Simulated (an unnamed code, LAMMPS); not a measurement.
# Amorphous carbon (208 atoms) in motion, part 3 of 3

Wanted: a short trajectory of amorphous carbon (208 atoms) with its pair distributions.

unnamed code; Kohn-Sham DFT, PBE, PAW (set soft_2), plane waves.

The cell: 208 C. The quench rate of 200 K/ps is many orders above laboratory rates. The starting topology of bonds comes from the classical model. The Brillouin zone is sampled at Γ only, in a cell whose shortest periodic width is 12 Å.

So far. Step 4 (Dynamics started at 300 K): Over the second half of 110 fs the temperature averages 757 K with swings of 28 K r.m.s. The conserved energy stays within 0.55 meV/atom, peak to peak. The atoms reach a mean square displacement of 0.14 Å² at the end; the farthest move is 1.46 Å. The mean temperature of 757 K lies well off the 300 K of the input, so the thermostat hasn't yet brought the run to equilibrium.

## Step 6: Single point at the last frame

The last frame is solved once more, with the analyses that the dynamics left out.

Contents of input.yaml:

```yaml
crystal:
  lattice:
    - [11.6422, 0.0, 0.0]
    - [0.0, 11.6422, 0.0]
    - [0.0, 0.0, 11.6422]
  atoms:
    - { symbol: C, position: [0.01458, 0.82487, 0.16247] }
    - { symbol: C, position: [0.38758, 0.12091, 0.99984] }
    - { symbol: C, position: [0.34541, 0.21238, 0.67713] }
    - { symbol: C, position: [0.88465, 0.0611, 0.2569] }
    - { symbol: C, position: [0.13696, 0.87666, 0.17202] }
    - { symbol: C, position: [0.81768, 0.77469, 0.75988] }
    - { symbol: C, position: [0.75614, 0.39436, 0.10562] }
    - { symbol: C, position: [0.84347, 0.33291, 0.38139] }
    - { symbol: C, position: [0.88249, 0.97111, 0.53066] }
    - { symbol: C, position: [0.96531, 0.42992, 0.54083] }
    - { symbol: C, position: [0.6579, 0.04357, 0.9543] }
    - { symbol: C, position: [0.15287, 0.25409, 0.07229] }
    - { symbol: C, position: [0.62839, 0.40664, 0.80305] }
    - { symbol: C, position: [0.38511, 0.88193, 0.43916] }
    - { symbol: C, position: [0.39258, 0.85853, 0.66148] }
    - { symbol: C, position: [0.17285, 0.63498, 0.49724] }
    - { symbol: C, position: [0.05399, 0.81624, 0.42589] }
    - { symbol: C, position: [0.13294, 0.83656, 0.52275] }
    - { symbol: C, position: [0.05066, 0.92779, 0.3585] }
    - { symbol: C, position: [0.42177, 0.41318, 0.75358] }
    - { symbol: C, position: [0.55392, 0.3578, 0.07049] }
    - { symbol: C, position: [0.56642, 0.17928, 0.58718] }
    - { symbol: C, position: [0.56131, 0.52941, 0.38839] }
    - { symbol: C, position: [0.30239, 0.17236, 0.46456] }
    - { symbol: C, position: [0.67591, 0.80473, 0.55222] }
    - { symbol: C, position: [0.61114, 0.64819, 0.39775] }
    - { symbol: C, position: [0.56046, 0.11065, 0.69744] }
    - { symbol: C, position: [0.73021, 0.64718, 0.36287] }
    - { symbol: C, position: [0.14659, 0.80382, 0.74544] }
    - { symbol: C, position: [0.84526, 0.7305, 0.02189] }
    - { symbol: C, position: [0.10354, 0.25011, 0.46708] }
    - { symbol: C, position: [0.92431, 0.96471, 0.76825] }
    [... 170 atom lines left out ...]
    - { symbol: C, position: [0.02018, 0.10954, 0.08649] }
    - { symbol: C, position: [0.31844, 0.01916, 0.81518] }
    - { symbol: C, position: [0.13001, 0.55566, 0.31323] }
    - { symbol: C, position: [0.94057, 0.65068, 0.51832] }
    - { symbol: C, position: [0.48765, 0.54926, 0.91583] }
    - { symbol: C, position: [0.34187, 0.5034, 0.70149] }
kpoints:
  mp_grid: { grid: [1, 1, 1] }
hamiltonian:
  xc: pbe
scf:
  occupations: { method: fermi_dirac, width: 0.025 }
output:
  forces: true
  stress: true
  populations: true
  dos:
    method: { smearing: { sigma: 0.08 } }
    de: 0.1
    projected: { site_lists: { C: [C] } }
  eigenvalues: true
  write_density: true
  write_potential: true
  volumetric_format: npy
```

Launch:

```
$ dft run input.yaml --threads 4 --pin off --max-ram 8192MiB --backend cpu --events-out ev --progress --plain --runs-dir out
```

Numbers of over 12 decimals in the logs are rounded to 6 here.

The program printed:

```text
[...]
Crystal: 208 atoms, lattice volume = 1577.993 Å³
Basis set: ecut = 420 eV, 31031 PW (Γ), exchange–correlation on 160×160×160 points (8 copies of the dense FFT grid, shifted against one another)
Bands: 624, of which v1, the nominal top of the filled ones, is band 416 counted from 1 (415 counted from 0)
Symmetry: 1 space group operations
[...]
k-points: 1
[...]
SCF iter   1: F=—  HF=-52002.816456 eV  |F-HF|=—  |Δ(HF+E_count)|=         —  Δρ=1.60e-2  dr2=8.65e0  ethr=1.77e-3  ⟨swp⟩=6.0  Hψ=2780  notcnv=0  defer=123
[...]
SCF iter  15: F=-52001.624561 eV  HF=-52001.624561 eV  |F-HF|=5.44e-8  |Δ(HF+E_count)|=   7.52e-9  Δρ=1.67e-6  dr2=6.82e-8  ethr=1.20e-11  ⟨swp⟩=22.0  Hψ=5049  notcnv=0
SCF 1 converged in 15 iterations: F = -52001.624561 eV  dr2 = 6.82e-8
[...]
SCF converged after 15 iterations
Free energy (F): -52001.624561 eV
[...]
Internal energy: -52001.531137 eV  (E = F + TS)
E sigma→0 (E₀):  -52001.577849 eV
Entropy (-TS):   -0.093425 eV (-0.449 meV/atom)
Fermi energy:    9.071370 eV
[...]
--- Forces (eV/Å), atoms counted from 1 ---
  atom   1  C      2.78480791     0.78752957    -0.59506207
  atom   2  C      1.31862715    -0.23287585    -0.21906479
  atom   3  C     -0.76692872    -0.96677056    -0.40760919
  atom   4  C     -1.25358870     0.83187775     1.42955393
  atom   5  C     -2.05077905     0.36025579     0.87547356
  atom   6  C      0.63808592    -0.55678554     0.36578850
  atom   7  C      0.86486863    -1.19172577     0.64812250
  atom   8  C     -1.49963761     1.91282129    -1.24421122
  atom   9  C     -1.19782800     1.97280075     0.34765520
  atom  10  C      2.89610568     0.38169432    -1.74766685
  atom  11  C     -0.16166336     0.50657310     0.73144754
  atom  12  C      0.03320657     1.57423365    -0.03881764
  atom  13  C     -0.47850687    -1.88108780     1.35784410
  atom  14  C     -0.05301292     0.50505539    -0.27890571
[...]
atom 207  C      0.96017477     0.54980577    -1.40120306
  atom 208  C     -0.01642906     0.71890917     0.57488117
  max |Σ_I F_I| component: 1.36e-4 eV/Å
--- Stress (GPa, compression-positive) ---
       -0.796908      -1.858717       3.091447
       -1.858717      -6.559978      -1.314780
        3.091447      -1.314780      -5.622427
  P = ⅓ Tr σ = -4.3264 GPa (-43.264 kbar)
--- Band table (eV) ---
[...]
--- Löwdin populations: 208 sites ---
  site symbol       q [e]
     0      C      3.9444
     1      C      3.9582
     2      C      3.9606
[...]
207      C      3.9464
  spilling = 0.007091 (of n_electrons = 832.000000)
```

It took 60 s on 4 threads of Arm Neoverse V2, shared host; peak memory 2.6 GiB.

Read from the output:

```yaml
free_energy: -52001.6246 eV
free_energy_per_atom: -250.0078 eV/atom
scf_cycles: 15
pressure: -4.326 GPa
r_m_s_force_component: 1.381 eV/Å
longest_force: 6.834 eV/Å
fermi_energy: 9.071 eV
levels_partly_filled_by_over_2_per_cent: 4
spilling_of_the_projection: 0.007091
```

Neighbours are counted within 1.85 Å (C-C), the cutoffs taken from the dynamics.

Length of the force by element and coordination:

| element | coordination | atoms | mean length of the force (eV/Å) | spread | least | most |
| --- | --- | --- | --- | --- | --- | --- |
| C | all | 208 | 2.15 | 1.05 | 0.253 | 6.83 |
| C | 2 | 1 | 5.11 | 0 | 5.11 | 5.11 |
| C | 3 | 160 | 2.14 | 1.04 | 0.253 | 6.83 |
| C | 4 | 47 | 2.12 | 0.996 | 0.457 | 5.20 |

The mean of these charges, 0.028 e, is only the charge that the projection spills.

Löwdin charges by element and coordination (they lack the spilled electrons, 0.028 e an atom on average):

```
element  coordination  atoms  mean charge (e)  spread    least     most
      C           all    208           0.0284  0.0262  -0.0862    0.106
      C             2      1          -0.0438       0  -0.0438  -0.0438
      C             3    160           0.0242  0.0269  -0.0862    0.106
      C             4     47           0.0441  0.0121   0.0187   0.0676
```

Density of states as counts of states in windows of 1 eV (from the Fermi level), total and the larger projections:

```
from (eV)  to (eV)  total   C p   C s
      -14      -13   34.2  18.0  15.9
      -13      -12   33.9  20.4  13.3
      -12      -11   37.8  25.2  12.3
      -11      -10   37.4  28.0   9.2
      -10       -9   45.1  37.1   7.6
       -9       -8   57.9  50.7   6.8
       -8       -7   62.0  56.1   5.5
       -7       -6   64.6  59.7   4.6
       -6       -5   62.7  58.8   3.7
       -5       -4   57.6  54.3   3.1
       -4       -3   47.7  45.2   2.3
       -3       -2   41.5  39.3   2.0
       -2       -1   39.4  37.1   2.0
       -1        0   35.1  32.6   2.0
        0        1   33.0  30.3   2.2
        1        2   35.6  32.2   2.5
        2        3   33.3  29.6   2.7
        3        4   34.6  29.6   3.5
        4        5   30.8  25.0   4.1
```

The curve was stored every 0.100 eV, coarse against its broadening of 0.08 eV, so these counts are rough.

Between -21 and -14 eV lie 176 more states.

The levels nearest the highest filled one (over half full), pooled over k-points and spins:

```csv
level less the highest filled one (eV),occupation
-0.301,2
-0.272,2
-0.182,2.00
-0.142,2.00
-0.0447,1.86
0,1.37
0.048,0.482
0.0631,0.296
0.276,0
0.281,0
0.405,0
0.424,0
```

Electrostatic potential energy in the ab plane at fractional z = 0.086, with atoms of C within 0.2 Å of it. With pseudopotentials it is smooth inside the atoms' cores, unlike the true potential.

Values in eV, 13 rows by 16 columns, each cell a mean:
```
-10   7  10   7  -7 -24   0  -2 -45 -14  11  11   2 -43 -19 -30
 -3   9   1 -36 -13  -1 -28 -33   2   9  12  12  10   3   3 -23
  8  10   6 -13   0  10   0 -11   8  11   8   7   9   7  10  10
 -5   0   4 -30 -19  10   7 -13  -2  -4  -2   4   0  -8   6   8
-26 -15   1   0   6  12   8 -35 -28 -34 -19   8  10  10  11   8
 10  11  12  12  12   7   2   1   7   6  -7   1  12  12  12  12
 13  13  13  12   8 -28 -31   6  11   7 -16  -4   7  -2 -11  10
 13  13  13  12   6 -26 -14  -3  -6 -14 -27 -24 -36 -22 -32   8
 12  10   3   4  -5 -34  -9   3 -17 -24   7   3  -9   6  10  12
  8   0 -40 -16  -1   8  11   9   4   5  11   5 -10   3  12  12
 -8   0   2   8  11  10   8 -29 -22   8   8   2  -6  -3  11   8
-47  -7  12  12  -5 -24   3  -4  -3   8   3 -10   5  11  12   0
-12   2  12  12  -6 -26   4   9  -1   5   9   8   8   2   7   7
```
Columns run along a (11.6 Å; values clipped at the 3rd and 97th percentile), rows up along b (11.6 Å). Atoms in or near the plane, at fractional coordinates: C at (0.15, 0.25), C at (0.55, 0.36), C at (0.32, 0.06), C at (0.43, 0.87), C at (0.84, 0.95), C at (0.87, 0.43), C at (0.34, 0.36), C at (0.48, 0.65), C at (0.53, 0.95), C at (0.96, 0.91), C at (0.21, 0.85), C at (0.36, 0.48), C at (0.48, 0.16), C at (0.60, 0.65) and more.

Valence density in the ab plane at fractional z = 0.086, with atoms of C within 0.2 Å of it. It is the smooth field of the valence electrons, not physical close to the nuclei.

Ten even steps from '0' (0.0 e/Å³) to '9' (2.1 e/Å³), each cell a mean:
```
7531000013664212478731000025887556
7310112235776545687520000014677788
6210136776444678643110000001223467
3210136874211478520000000000000123
1100013663100257410000111001111001
1110013664100146521011332224652100
3432125885200136642234432236962101
6874346753100026987787521013321012
4664333311000026887788621000000001
1221111000000125542246641000000000
0000000000012343210013542000000000
0000000001247853100013542100111100
0000000001379852100125775323566410
0000000001379643222347899877888620
0000000012589754567775446876544310
0000111124897643357762112553111000
0001355545553211124531002453100000
0124788643210000122321002476310000
1234565321000012444210001367520000
4542111000000125775210123344310002
7862000001232225664101366422100014
8962000014776312332111376310000014
6852000014786210122211122111110012
5642000012674100135410000112442112
```
Columns run along a (11.6 Å), rows up along b (11.6 Å). Atoms in or near the plane, at fractional coordinates: C at (0.15, 0.25), C at (0.55, 0.36), C at (0.32, 0.06), C at (0.43, 0.87), C at (0.84, 0.95), C at (0.87, 0.43), C at (0.34, 0.36), C at (0.48, 0.65), C at (0.53, 0.95), C at (0.96, 0.91), C at (0.21, 0.85), C at (0.36, 0.48), C at (0.48, 0.16), C at (0.60, 0.65) and more.

Löwdin charges run from -0.09 to +0.11 e, about a mean that is the spilled charge alone. Within 0.4 eV of the Fermi level the largest share is C p (94 % of the projected weight).

A closer look about C160, which has 4 bonded neighbours where the commonest count for C is 3: 14 atoms, nearest first, numbered in the order of the input, with positions taken from that point.

```csv
atom,x,y,z,distance (Å),bonds,Löwdin charge (e),Fx,Fy,Fz (eV/Å)
C160,0.00,0.00,0.00,0.00,4,0.05,-0.52,0.68,0.34
C178,-1.12,0.27,-0.98,1.51,3,-0.02,-1.08,-1.38,-1.54
C202,0.16,-1.50,0.22,1.53,3,0.03,0.23,0.51,-0.90
C67,1.38,0.73,-0.10,1.56,4,0.04,-0.08,0.03,-3.28
C101,-0.43,0.71,1.44,1.66,4,0.03,1.67,0.64,-0.67
C148,2.33,0.01,0.84,2.47,4,0.05,-0.24,-0.60,0.21
C112,0.31,-0.18,2.46,2.49,3,0.01,-1.65,2.20,0.00
C82,0.38,2.04,1.37,2.49,3,0.04,-0.67,-0.19,2.14
C13,-0.89,-2.14,0.91,2.49,3,0.02,-0.48,-1.88,1.36
C6,1.31,2.15,0.41,2.55,3,0.01,0.64,-0.56,0.37
C124,1.45,-0.78,1.95,2.56,3,0.02,1.34,0.73,1.49
C138,-1.93,-0.82,-1.49,2.57,3,0.02,0.38,-0.61,-1.12
C133,1.76,1.04,-1.56,2.58,3,0.00,-2.43,-0.43,2.59
C130,1.11,-2.26,-0.57,2.58,3,0.03,-0.62,-1.24,-0.35
```

The column of bonds counts only the pairs C-C within 1.85 Å; other neighbours, such as metal atoms beside each other in a compound, aren't counted, and periodic images can show an atom twice.

## Step 7: What came out

| Property | Result |
| --- | --- |
| mean temperature, second half | 756.9 K |
| temperature swing, second half | 28.21 K |
| slope of the conserved energy against time, by least squares | -2.377 meV/atom/ps |
| free energy per atom | -250.0078 eV/atom |
| pressure | -4.326 GPa |
| r.m.s. force component | 1.381 eV/Å |
| wall time of the 3 DFT runs | 36 min |

In words: Over the second half of 110 fs the temperature averages 757 K with swings of 28 K r.m.s. The conserved energy stays within 0.55 meV/atom, peak to peak. The mean temperature of 757 K lies well off the 300 K of the input, so the thermostat hasn't yet brought the run to equilibrium. The count of bonds goes from 326 in the first frame to 335 in the last, by one set of cutoffs: 5 pairs passed out of them and 14 came within. The run spans 0.11 ps, too short for its means to be equilibrium values. With the cutoffs above, 77 % of C atoms have 3 bonded neighbours. Read as hybridisation, 23 % of the carbon is sp3 and 77 % sp2.

Counting bands leaves a spacing of only 0.048 eV (at Γ alone), which the smearing bridges: 4 levels are partly filled by over 2 %, so a gap, if any, is small at this level.

**Limits.** The starting topology of bonds comes from the classical model; in DFT 5 of its 326 bonded pairs passed out of the cutoffs and 14 came within them. The stress is far from hydrostatic: its diagonal is -0.8, -6.6, -5.6 GPa, compression counted positive. The pressure of -4.3 GPa is that of one thermal frame at a volume set beforehand, without the kinetic term.

[Logs are printed without paths, hosts, clocks, repeated set-up lines and the standing remarks that a program may print on its own settings, such as how far it seeks lower states.]

[Hosts, paths, dates, database ids (printed as entryN), source tags and the programs' standing remarks are cut or masked in the printed files.]
